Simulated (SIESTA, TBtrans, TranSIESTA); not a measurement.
**Green-function transport: 2 layers of 1T-SnSe2 between Ca(111) leads, the lead typed as fcc**

Aim: how much does the transmission of 2 layers of 1T-SnSe2 between Ca(111) leads, the lead typed as fcc hang on the level of theory, and what does each level cost? The current runs along the third cell vector; the first and last atoms are layers of the leads.

Method: PBE, numerical atomic orbitals (DZP), PseudoDojo norm-conserving files converted to PSML; other levels are named step by step, in the first sound run; inputs show where later runs differ, in SIESTA 5.4.2, TranSIESTA 5.4.2 and TBtrans 5.4.2.

This is a report of a sequence of runs, with most program output left out.

## (1) The starting structure

The cell holds 18 atoms: 12 Ca, 4 Se and 2 Sn. Its edges and angles: a = 3.903 Å, b = 3.903 Å, c = 49.007 Å, α = 90.0°, β = 90.0°, γ = 60.0°. Regions: left electrode layer, 3 atoms (3 Ca); scattering region, 12 atoms (6 Ca, 4 Se and 2 Sn); right electrode layer, 3 atoms (3 Ca). The structure's axis is c.

Coordinates:

```xyz
18
Lattice="3.9032 0.0000 0.0000 1.9516 3.3803 0.0000 0.0000 0.0000 49.0067" Properties=species:S:1:pos:R:3 pbc="T T T"
Ca    0.0000    0.0000    1.5935
Ca    1.9516    1.1268    4.7805
Ca    3.9032    2.2535    7.9674
Ca    0.0000    0.0000   11.1544
Ca    1.9516    1.1268   14.3414
Ca    3.9032    2.2535   17.5284
Se    0.0000    0.0000   19.8284
Sn    1.9516    1.1268   21.4284
Se    3.9032    2.2535   23.0284
Se    0.0000    0.0000   25.9784
Sn    1.9516    1.1268   27.5784
Se    3.9032    2.2535   29.1784
Ca    0.0000    0.0000   31.4784
Ca    1.9516    1.1268   34.6653
Ca    3.9032    2.2535   37.8523
Ca    0.0000    0.0000   41.0393
Ca    1.9516    1.1268   44.2262
Ca    3.9032    2.2535   47.4132
```

## (2) One principal layer of the lead

The half-infinite leads enter through self-energies, which come from the Hamiltonian of one bulk principal layer. This run also gives the lead's Fermi level, to which the junction is matched.

Input file ELEC.fdf:

```
SystemLabel ELEC
NumberOfAtoms 3
NumberOfSpecies 3
%block ChemicalSpeciesLabel
  1 20 Ca
  2 34 Se
  3 50 Sn
%endblock ChemicalSpeciesLabel
LatticeConstant 1.0 Ang
%block LatticeVectors
  3.903229 0.000000 0.000000
  1.951615 3.380296 0.000000
  0.000000 0.000000 9.560920
%endblock LatticeVectors
AtomicCoordinatesFormat Ang
%block AtomicCoordinatesAndAtomicSpecies
  0.000000 0.000000 1.593487 1
  1.951615 1.126765 4.780460 1
  3.903229 2.253531 7.967434 1
%endblock AtomicCoordinatesAndAtomicSpecies
XC.Functional GGA
XC.Authors PBE
PAO.BasisSize DZP
PAO.EnergyShift 0.01 Ry
PAO.SplitNorm 0.15
Mesh.Cutoff 300 Ry
ElectronicTemperature 300 K
Spin non-polarized
MaxSCFIterations 200
SCF.MustConverge true
SCF.DM.Tolerance 0.0001
SCF.H.Tolerance 0.001 eV
SCF.Mixer.Method Pulay
SCF.Mixer.Weight 0.05
SCF.Mixer.History 10
WriteMullikenPop 1
%block kgrid.MonkhorstPack
  8 0 0 0.0
  0 8 0 0.0
  0 0 10 0.0
%endblock kgrid.MonkhorstPack
Diag.ParallelOverK true
TS.HS.Save true
TS.DE.Save true
```

Run with:

```
OMP_NUM_THREADS=1 mpirun -n 4 siesta ELEC.fdf > dzp.lead.out
```

It took 5 s on 4 MPI ranks of Intel Xeon Platinum 8488C (Sapphire Rapids), shared host; peak memory 0.76 GiB.

This step gave:

```
free energy                                    : -3156.2976 eV
Fermi energy                                   : -3.110 eV
orbitals                                       : 27
largest coupling past the next principal layer : 0 eV
```

SIESTA lists orbital radii in bohr. The longest on the lead's atoms, 8.41 bohr, is 4.45 Å, so two such orbitals overlap up to 8.90 Å; the nearest atoms of layers two apart are 12.95 Å apart. The projectors of the pseudopotentials let the Hamiltonian reach a little farther than the overlap.

The open system couples each principal layer to its neighbours alone. The stored Hamiltonian has no element past the next layer.

## (3) Self-consistent junction, 0 V, case PBE, DZP

This step: PBE, numerical atomic orbitals (DZP), PseudoDojo norm-conserving files converted to PSML; open system by non-equilibrium Green functions (TranSIESTA 5.4.2).

Now the junction itself. A periodic cycle gives a start, then the density is found from Green functions with open boundaries, summed on a complex contour that starts below the deepest valence shell.

Input file DEV.fdf:

```
SystemLabel DEV
NumberOfAtoms 18
NumberOfSpecies 3
%block ChemicalSpeciesLabel
  1 20 Ca
  2 34 Se
  3 50 Sn
%endblock ChemicalSpeciesLabel
LatticeConstant 1.0 Ang
%block LatticeVectors
  3.903229 0.000000 0.000000
  1.951615 3.380296 0.000000
  0.000000 0.000000 49.006708
%endblock LatticeVectors
AtomicCoordinatesFormat Ang
%block AtomicCoordinatesAndAtomicSpecies
  0.000000 0.000000 1.593487 1
  1.951615 1.126765 4.780460 1
  3.903229 2.253531 7.967434 1
  0.000000 0.000000 11.154407 1
  1.951615 1.126765 14.341381 1
  3.903229 2.253531 17.528354 1
  0.000000 0.000000 19.828354 2
  1.951615 1.126765 21.428354 3
  3.903229 2.253531 23.028354 2
  0.000000 0.000000 25.978354 2
  1.951615 1.126765 27.578354 3
  3.903229 2.253531 29.178354 2
  0.000000 0.000000 31.478354 1
  1.951615 1.126765 34.665328 1
  3.903229 2.253531 37.852301 1
  0.000000 0.000000 41.039275 1
  1.951615 1.126765 44.226248 1
  3.903229 2.253531 47.413222 1
%endblock AtomicCoordinatesAndAtomicSpecies
XC.Functional GGA
XC.Authors PBE
PAO.BasisSize DZP
PAO.EnergyShift 0.01 Ry
PAO.SplitNorm 0.15
Mesh.Cutoff 300 Ry
ElectronicTemperature 300 K
Spin non-polarized
MaxSCFIterations 200
SCF.MustConverge true
SCF.DM.Tolerance 0.002
SCF.H.Tolerance 0.03 eV
TS.SCF.DM.Tolerance 0.0001
TS.SCF.H.Tolerance 2.205e-04 Ry
SCF.Mixer.Method Pulay
SCF.Mixer.Weight 0.05
SCF.Mixer.History 10
WriteMullikenPop 1
%block kgrid.MonkhorstPack
  8 0 0 0.0
  0 8 0 0.0
  0 0 2 0.0
%endblock kgrid.MonkhorstPack
%block TS.Elecs
  Left
  Right
%endblock TS.Elecs
%block TS.Elec.Left
  HS ELEC.TSHS
  DM-init bulk
  chemical-potential Left
  semi-inf-direction -A3
  electrode-position 1
  bulk true
  Eta 0.0001 eV
  Out-of-core true
  tbt.Out-of-core false
%endblock TS.Elec.Left
%block TS.Elec.Right
  HS ELEC.TSHS
  DM-init bulk
  chemical-potential Right
  semi-inf-direction +A3
  electrode-position end -1
  bulk true
  Eta 0.0001 eV
  Out-of-core true
  tbt.Out-of-core false
%endblock TS.Elec.Right
%block TS.ChemPots
  Left
  Right
%endblock TS.ChemPots
%block TS.ChemPot.Left
  mu V/2
  contour.eq
    begin
      C-Left
      T-Left
    end
%endblock TS.ChemPot.Left
%block TS.Contour.C-Left
  part circle
  from -70.0 eV + V/2 to -10 kT + V/2
  points 40
  method g-legendre
%endblock TS.Contour.C-Left
%block TS.Contour.T-Left
  part tail
  from prev to inf
  points 10
  method g-fermi
%endblock TS.Contour.T-Left
%block TS.ChemPot.Right
  mu -V/2
  contour.eq
    begin
      C-Right
      T-Right
    end
%endblock TS.ChemPot.Right
%block TS.Contour.C-Right
  part circle
  from -70.0 eV - V/2 to -10 kT - V/2
  points 40
  method g-legendre
%endblock TS.Contour.C-Right
%block TS.Contour.T-Right
  part tail
  from prev to inf
  points 10
  method g-fermi
%endblock TS.Contour.T-Right
TS.Elecs.Neglect.Principal true
TS.Contours.Eq.Pole 2.5 eV
%block TS.Contours.nEq
  neq
%endblock TS.Contours.nEq
%block TS.Contour.nEq.neq
  part line
  from -|V|/2 - 5 kT to |V|/2 + 5 kT
  delta 0.02 eV
  method mid-rule
%endblock TS.Contour.nEq.neq
Diag.ParallelOverK true
SaveElectrostaticPotential true
DM.UseSaveDM true
SolutionMethod transiesta
TS.Voltage 0 eV
TS.SCF.dQ.Converge false
TS.Contours.nEq.Eta 0.005 eV
```

Run with:

```
OMP_NUM_THREADS=1 mpirun -n 4 siesta DEV.fdf > dzp.scf0.out
```

It took 59 s on 4 MPI ranks; peak memory 1 GiB.

This step gave:

```
orbitals                         : 216
excess charge of the open region : -0.00554 e
```

The open region is not held to a fixed charge; it ends 0.0055 electron under neutrality, which is small. The largest force on an atom between the electrode layers and over 3 Å from them is 2.2 eV/Å, so this geometry lies well off its minimum at this level.

## (4) Transmission at zero bias, case PBE, DZP

This step: PBE, numerical atomic orbitals (DZP), PseudoDojo norm-conserving files converted to PSML; open system by non-equilibrium Green functions (TBtrans 5.4.2).

T(E) comes from the Green function of the saved Hamiltonian with both leads attached, energy by energy.

Input file TBT.fdf:

```
TS.Voltage 0 eV
%block TBT.k
  14 0 0 0.0
  0 14 0 0.0
  0 0 1 0.0
%endblock TBT.k
%block TBT.Contour.line
  from -1.02 eV to 1.02 eV
  delta 0.04 eV
  method mid-rule
%endblock TBT.Contour.line
TBT.T.Bulk true
TBT.DOS.Gf true
TBT.T.Eig 0
TBT.Elecs.Eta 0.0001 eV
%include DEV.fdf
```

Run with:

```
OMP_NUM_THREADS=1 mpirun -n 4 tbtrans TBT.fdf > dzp.tbt0.out
```

The job ended after 7.9 s (4 MPI ranks; peak memory 0.18 GiB).

Numbers from this step:

| Property | Result |
| --- | --- |
| transmission at the Fermi level | 0.2343 |
| open channels of the lead | 1.198 |
| conductance | 0.2247 G₀ |
| conductance per area | 1.32e14 S/m² |

One spin. The transmission by energy, zero at the Fermi level:

| energy (eV) | transmission |
| --- | --- |
| -1.000 | 0.0540 |
| -0.920 | 0.0942 |
| -0.800 | 0.0827 |
| -0.720 | 0.110 |
| -0.600 | 0.164 |
| -0.520 | 0.190 |
| -0.440 | 0.149 |
| -0.360 | 0.210 |
| -0.320 | 0.184 |
| -0.240 | 0.255 |
| -0.200 | 0.318 |
| -0.160 | 0.223 |
| -0.040 | 0.258 |
| 0.000 | 0.234 |
| 0.040 | 0.206 |
| 0.160 | 0.217 |
| 0.240 | 0.136 |
| 0.320 | 0.114 |
| 0.440 | 0.119 |
| 0.520 | 0.166 |
| 0.600 | 0.207 |
| 0.720 | 0.160 |
| 0.800 | 0.0829 |
| 0.920 | 0.0390 |
| 1.000 | 0.0200 |

At the mean Fermi level; k in fractions of b1, b2. Transmission by k, the first 40 of 100 rows:

| k1 | k2 | weight | t |
| --- | --- | --- | --- |
| -0.4286 | -1.96e-17 | 0.0102 | 0.04615 |
| -0.3571 | -2.57e-17 | 0.0102 | 0.05969 |
| -0.2857 | -2.48e-17 | 0.0102 | 1.16e-9 |
| -0.2143 | -9.78e-18 | 0.0102 | 0.003206 |
| -0.1429 | -1.24e-17 | 0.0102 | 0.07158 |
| -0.07143 | -6.20e-18 | 0.0102 | 0.9933 |
| 0 | 0 | 0.005102 | 0.6505 |
| 0.5 | 2.76e-17 | 0.005102 | 0.037 |
| -0.4286 | 0.07143 | 0.0102 | 0.04273 |
| -0.3571 | 0.07143 | 0.0102 | 0.05999 |
| -0.2857 | 0.07143 | 0.0102 | 0.0347 |
| -0.2143 | 0.07143 | 0.0102 | 2.45e-8 |
| -0.1429 | 0.07143 | 0.0102 | 0.00902 |
| -0.07143 | 0.07143 | 0.0102 | 0.1464 |
| 0 | 0.07143 | 0.0102 | 0.9933 |
| 0.07143 | 0.07143 | 0.0102 | 0.9934 |
| 0.1429 | 0.07143 | 0.0102 | 0.1466 |
| 0.2143 | 0.07143 | 0.0102 | 0.009033 |
| 0.2857 | 0.07143 | 0.0102 | 2.45e-8 |
| 0.3571 | 0.07143 | 0.0102 | 0.03465 |
| 0.4286 | 0.07143 | 0.0102 | 0.06001 |
| 0.5 | 0.07143 | 0.0102 | 0.04276 |
| -0.4286 | 0.1429 | 0.0102 | 0.01181 |
| -0.3571 | 0.1429 | 0.0102 | 0.1689 |
| -0.2857 | 0.1429 | 0.0102 | 0.6215 |
| -0.2143 | 0.1429 | 0.0102 | 2.07e-4 |
| -0.1429 | 0.1429 | 0.0102 | 1.10e-4 |
| -0.07143 | 0.1429 | 0.0102 | 0.009021 |
| 0 | 0.1429 | 0.0102 | 0.07158 |
| 0.07143 | 0.1429 | 0.0102 | 0.1466 |
| 0.1429 | 0.1429 | 0.0102 | 0.07169 |
| 0.2143 | 0.1429 | 0.0102 | 0.009035 |
| 0.2857 | 0.1429 | 0.0102 | 1.10e-4 |
| 0.3571 | 0.1429 | 0.0102 | 2.07e-4 |
| 0.4286 | 0.1429 | 0.0102 | 0.6204 |
| 0.5 | 0.1429 | 0.0102 | 0.1692 |
| -0.4286 | 0.2143 | 0.0102 | 0.5278 |
| -0.3571 | 0.2143 | 0.0102 | 0.5276 |
| -0.2857 | 0.2143 | 0.0102 | 0.836 |
| -0.2143 | 0.2143 | 0.0102 | 0.006243 |

Mulliken DOS an atom, one spin over height of the atomic layer and energy from the Fermi level.

Values in states/eV, 22 rows by 12 columns, each cell a mean:
```
0.397 0.379 0.288 0.065 0.045 0.047 0.047 0.045 0.065 0.288 0.379 0.397
0.454 0.393 0.281 0.079 0.064 0.067 0.067 0.063 0.079 0.281 0.393 0.454
0.428 0.368 0.262 0.107 0.103 0.112 0.112 0.103 0.107 0.262 0.368 0.428
0.484 0.380 0.257 0.129 0.135 0.154 0.154 0.135 0.129 0.257 0.380 0.484
0.440 0.338 0.253 0.269 0.288 0.338 0.338 0.288 0.269 0.253 0.338 0.440
0.371 0.332 0.241 0.172 0.179 0.223 0.223 0.179 0.172 0.241 0.332 0.371
0.370 0.325 0.219 0.099 0.090 0.121 0.121 0.090 0.099 0.219 0.325 0.370
0.352 0.324 0.214 0.120 0.118 0.148 0.148 0.118 0.120 0.214 0.324 0.352
0.392 0.370 0.257 0.220 0.240 0.290 0.290 0.240 0.220 0.257 0.370 0.392
0.344 0.342 0.270 0.176 0.191 0.242 0.242 0.191 0.176 0.270 0.342 0.344
0.354 0.332 0.255 0.131 0.135 0.172 0.172 0.135 0.131 0.255 0.332 0.354
0.332 0.310 0.257 0.177 0.192 0.238 0.238 0.192 0.177 0.257 0.310 0.332
0.318 0.311 0.277 0.202 0.247 0.279 0.279 0.247 0.202 0.277 0.311 0.318
0.331 0.359 0.326 0.228 0.285 0.328 0.328 0.285 0.228 0.326 0.359 0.331
0.366 0.365 0.305 0.133 0.155 0.196 0.196 0.155 0.133 0.305 0.365 0.366
0.393 0.341 0.296 0.104 0.115 0.151 0.151 0.115 0.104 0.296 0.341 0.393
0.334 0.291 0.262 0.102 0.124 0.152 0.152 0.124 0.102 0.262 0.291 0.334
0.296 0.270 0.260 0.117 0.135 0.160 0.160 0.135 0.117 0.260 0.270 0.296
0.260 0.265 0.235 0.064 0.055 0.082 0.082 0.055 0.064 0.235 0.265 0.260
0.254 0.272 0.229 0.059 0.048 0.073 0.073 0.048 0.059 0.229 0.272 0.254
0.248 0.283 0.239 0.067 0.058 0.086 0.086 0.058 0.067 0.239 0.283 0.248
0.270 0.283 0.232 0.061 0.043 0.074 0.074 0.043 0.061 0.232 0.283 0.270
```
Columns: height of the atomic layer (Å) from 11.2 to 37.9 (not evenly spaced); rows upwards: energy from the Fermi level (eV) from -1 to 1.

One spin. Table of open channels of the lead by energy, zero at the Fermi level:

| energy (eV) | open channels of the lead |
| --- | --- |
| -1.000 | 0.994 |
| -0.920 | 0.984 |
| -0.800 | 0.955 |
| -0.720 | 1.05 |
| -0.600 | 1.14 |
| -0.520 | 1.08 |
| -0.440 | 1.11 |
| -0.320 | 1.08 |
| -0.240 | 1.11 |
| -0.160 | 1.17 |
| -0.040 | 1.20 |
| 0.000 | 1.20 |
| 0.040 | 1.26 |
| 0.160 | 1.12 |
| 0.240 | 1.12 |
| 0.320 | 1.06 |
| 0.440 | 1.15 |
| 0.520 | 0.984 |
| 0.600 | 1.11 |
| 0.720 | 1.35 |
| 0.800 | 1.29 |
| 0.920 | 1.41 |
| 1.000 | 1.29 |

One spin; device region. Table of density of states, device by energy, zero at the Fermi level; read off at these points:

energy (eV), density of states, device (states/eV) and a bar from the least value:
```
   -1.000       1.91 #
   -0.920       1.95 ##
   -0.880       1.96 ##
   -0.800       1.77 
   -0.720       1.88 #
   -0.640       2.02 ##
   -0.600       2.64 #########
   -0.520       2.52 #######
   -0.440       2.48 #######
   -0.360       3.28 ###############
   -0.320       2.93 ############
   -0.240       3.30 ###############
   -0.200       4.61 ############################
   -0.160       3.75 ####################
   -0.120       2.69 #########
   -0.040       3.28 ###############
    0.000       2.85 ###########
    0.040       2.77 ##########
    0.120       2.81 ##########
    0.160       3.37 ################
    0.200       4.34 ##########################
    0.240       3.20 ##############
    0.320       2.51 #######
    0.360       2.46 #######
    0.440       2.61 ########
    0.520       2.95 ############
    0.600       4.79 ##############################
    0.640       3.19 ##############
    0.720       3.05 #############
    0.800       2.62 ########
    0.880       2.62 ########
    0.920       2.63 #########
    1.000       2.31 #####
```

The conductance is 0.225 G0. By hand: With G0 = 2e²/h = 77.48 µS, G = 0.225 × 77.48 µS = 17.4 µS, a resistance of 57.4 kΩ a cell. Per area that is a resistance of 0.00758 Ω µm², or 6.17 fΩ m² once the contact resistance of the lead's 1.206 channels (thermal mean) is taken off.

## (5) The junction at zero bias, case basis TZP

This step: PBE, numerical atomic orbitals (TZP), PseudoDojo norm-conserving files converted to PSML; open system by non-equilibrium Green functions (TranSIESTA 5.4.2).

Changed here: basis TZP. A smaller basis is cheaper as a rule and a larger one more complete; the conductance shows what that is worth. The electrode was run again at this level first.

Changes to DEV.fdf since step 3:

```diff
@@ -37,3 +37,3 @@
 XC.Authors PBE
-PAO.BasisSize DZP
+PAO.BasisSize TZP
 PAO.EnergyShift 0.01 Ry
```

Run with:

```
OMP_NUM_THREADS=1 mpirun -n 4 siesta DEV.fdf > tzp.scf0.out
```

It took 75 s on 4 MPI ranks; peak memory 1.1 GiB.

The open region is not held to a fixed charge; it ends 0.0053 electron under neutrality, which is small. The largest force on an atom between the electrode layers and over 3 Å from them is 2.2 eV/Å, so this geometry lies well off its minimum at this level.

## (6) T(E) at 0 V, case basis TZP

This step: PBE, numerical atomic orbitals (TZP), PseudoDojo norm-conserving files converted to PSML; open system by non-equilibrium Green functions (TBtrans 5.4.2).

TBT.fdf is that of step 4.

Run with:

```
OMP_NUM_THREADS=1 mpirun -n 4 tbtrans TBT.fdf > tzp.tbt0.out
```

Elapsed: 11 s, on 4 MPI ranks; peak memory 0.19 GiB.

One spin. Transmission against energy, zero at the Fermi level:

| energy (eV) | transmission |
| --- | --- |
| -1.000 | 0.0564 |
| -0.920 | 0.0966 |
| -0.880 | 0.113 |
| -0.800 | 0.109 |
| -0.720 | 0.111 |
| -0.640 | 0.126 |
| -0.600 | 0.165 |
| -0.560 | 0.203 |
| -0.520 | 0.191 |
| -0.440 | 0.149 |
| -0.360 | 0.210 |
| -0.320 | 0.208 |
| -0.240 | 0.257 |
| -0.200 | 0.315 |
| -0.160 | 0.210 |
| -0.120 | 0.177 |
| -0.040 | 0.256 |
| 0.000 | 0.238 |
| 0.040 | 0.210 |
| 0.120 | 0.197 |
| 0.160 | 0.240 |
| 0.240 | 0.130 |
| 0.320 | 0.108 |
| 0.360 | 0.104 |
| 0.440 | 0.119 |
| 0.520 | 0.188 |
| 0.600 | 0.222 |
| 0.640 | 0.192 |
| 0.720 | 0.153 |
| 0.800 | 0.0756 |
| 0.880 | 0.0448 |
| 0.920 | 0.0364 |
| 1.000 | 0.0201 |

The conductance is 0.226 G0, 0.67 % over that of the case PBE, DZP. Per area that is a resistance of 0.00753 Ω µm², or 6.12 fΩ m² once the contact resistance of the lead's 1.207 channels (thermal mean) is taken off.

## (7) Self-consistent junction, 0 V, case functional LDA

This step: LDA, numerical atomic orbitals (DZP), PseudoDojo norm-conserving files converted to PSML; open system by non-equilibrium Green functions (TranSIESTA 5.4.2).

Changed here: functional LDA. The functional moves the levels of the channel against the Fermi level. The electrode was run again at this level first.

Changes to DEV.fdf since step 5:

```diff
@@ -35,5 +35,5 @@
 %endblock AtomicCoordinatesAndAtomicSpecies
-XC.Functional GGA
-XC.Authors PBE
-PAO.BasisSize TZP
+XC.Functional LDA
+XC.Authors PW92
+PAO.BasisSize DZP
 PAO.EnergyShift 0.01 Ry
```

Run with:

```
OMP_NUM_THREADS=1 mpirun -n 4 siesta DEV.fdf > lda.scf0.out
```

The job ended after 52 s (4 MPI ranks; peak memory 1 GiB).

The open region is not held to a fixed charge; it ends 0.0054 electron under neutrality, which is small. The largest force on an atom between the electrode layers and over 3 Å from them is 2.0 eV/Å, so this geometry lies well off its minimum at this level.

## (8) T(E) at 0 V, case functional LDA

This step: LDA, numerical atomic orbitals (DZP), PseudoDojo norm-conserving files converted to PSML; open system by non-equilibrium Green functions (TBtrans 5.4.2).

TBT.fdf is that of step 6.

Run with:

```
OMP_NUM_THREADS=1 mpirun -n 4 tbtrans TBT.fdf > lda.tbt0.out
```

The job ended after 8.3 s (4 MPI ranks; peak memory 0.19 GiB).

One spin. The transmission by energy, zero at the Fermi level:

| energy (eV) | transmission |
| --- | --- |
| -1.000 | 0.0700 |
| -0.920 | 0.107 |
| -0.800 | 0.124 |
| -0.720 | 0.111 |
| -0.600 | 0.189 |
| -0.560 | 0.208 |
| -0.520 | 0.191 |
| -0.440 | 0.168 |
| -0.320 | 0.226 |
| -0.240 | 0.268 |
| -0.200 | 0.316 |
| -0.160 | 0.233 |
| -0.040 | 0.274 |
| 0.000 | 0.239 |
| 0.040 | 0.210 |
| 0.160 | 0.277 |
| 0.240 | 0.155 |
| 0.320 | 0.111 |
| 0.440 | 0.120 |
| 0.520 | 0.161 |
| 0.600 | 0.218 |
| 0.720 | 0.156 |
| 0.800 | 0.0787 |
| 0.920 | 0.0366 |
| 1.000 | 0.0209 |

The conductance is 0.234 G0, 4.3 % over that of the case PBE, DZP. Per area that is a resistance of 0.00726 Ω µm², or 5.89 fΩ m² once the contact resistance of the lead's 1.240 channels (thermal mean) is taken off.

## (9) Self-consistent junction, 0 V

This step: PBE, numerical atomic orbitals (DZ), PseudoDojo norm-conserving files converted to PSML; open system by non-equilibrium Green functions (TranSIESTA 5.4.2).

Changed here: basis DZ. A smaller basis is cheaper as a rule and a larger one more complete; the conductance shows what that is worth. The electrode was run again at this level first.

Changes to DEV.fdf since step 7:

```diff
@@ -35,5 +35,5 @@
 %endblock AtomicCoordinatesAndAtomicSpecies
-XC.Functional LDA
-XC.Authors PW92
-PAO.BasisSize DZP
+XC.Functional GGA
+XC.Authors PBE
+PAO.BasisSize DZ
 PAO.EnergyShift 0.01 Ry
```

Run with:

```
OMP_NUM_THREADS=1 mpirun -n 4 siesta DEV.fdf > dz.scf0.out
```

Elapsed: 32 s, on 4 MPI ranks; peak memory 0.87 GiB.

The run finished with changed settings (basis = "DZ"); it serves as a test.

At this level the lead has no channel at the Fermi level, though it is a metal at the first level: this basis is too small to describe it, and what T shows is the broadening's floor.

Side by side:

| quantity | this run | sound run | difference |
| --- | --- | --- | --- |
| orbitals | 150 | 216 | -66 |
| excess charge of the open region (e) | -0.0302 | -0.00554 | -0.0247 |

One result that differs is the excess charge of the open region, -0.0302 e against -0.00554 e.

## (10) Transmission at zero bias

This step: PBE, numerical atomic orbitals (DZ), PseudoDojo norm-conserving files converted to PSML; open system by non-equilibrium Green functions (TBtrans 5.4.2).

TBT.fdf is that of step 8.

Run with:

```
OMP_NUM_THREADS=1 mpirun -n 4 tbtrans TBT.fdf > dz.tbt0.out
```

The job ended after 2.9 s (4 MPI ranks; peak memory 0.19 GiB).

The run finished with changed settings (basis = "DZ"); it serves as a test.

At this level the lead has no channel at the Fermi level, though it is a metal at the first level: this basis is too small to describe it, and what T shows is the broadening's floor.

(Continued in part 2 of 2.)

[Logs are printed without paths, hosts, clocks, repeated set-up lines and the standing remarks that a program may print on its own settings, such as how far it seeks lower states.]

[Hosts, paths, dates, database ids (printed as entryN), source tags and the programs' standing remarks are cut or masked in the printed files.]
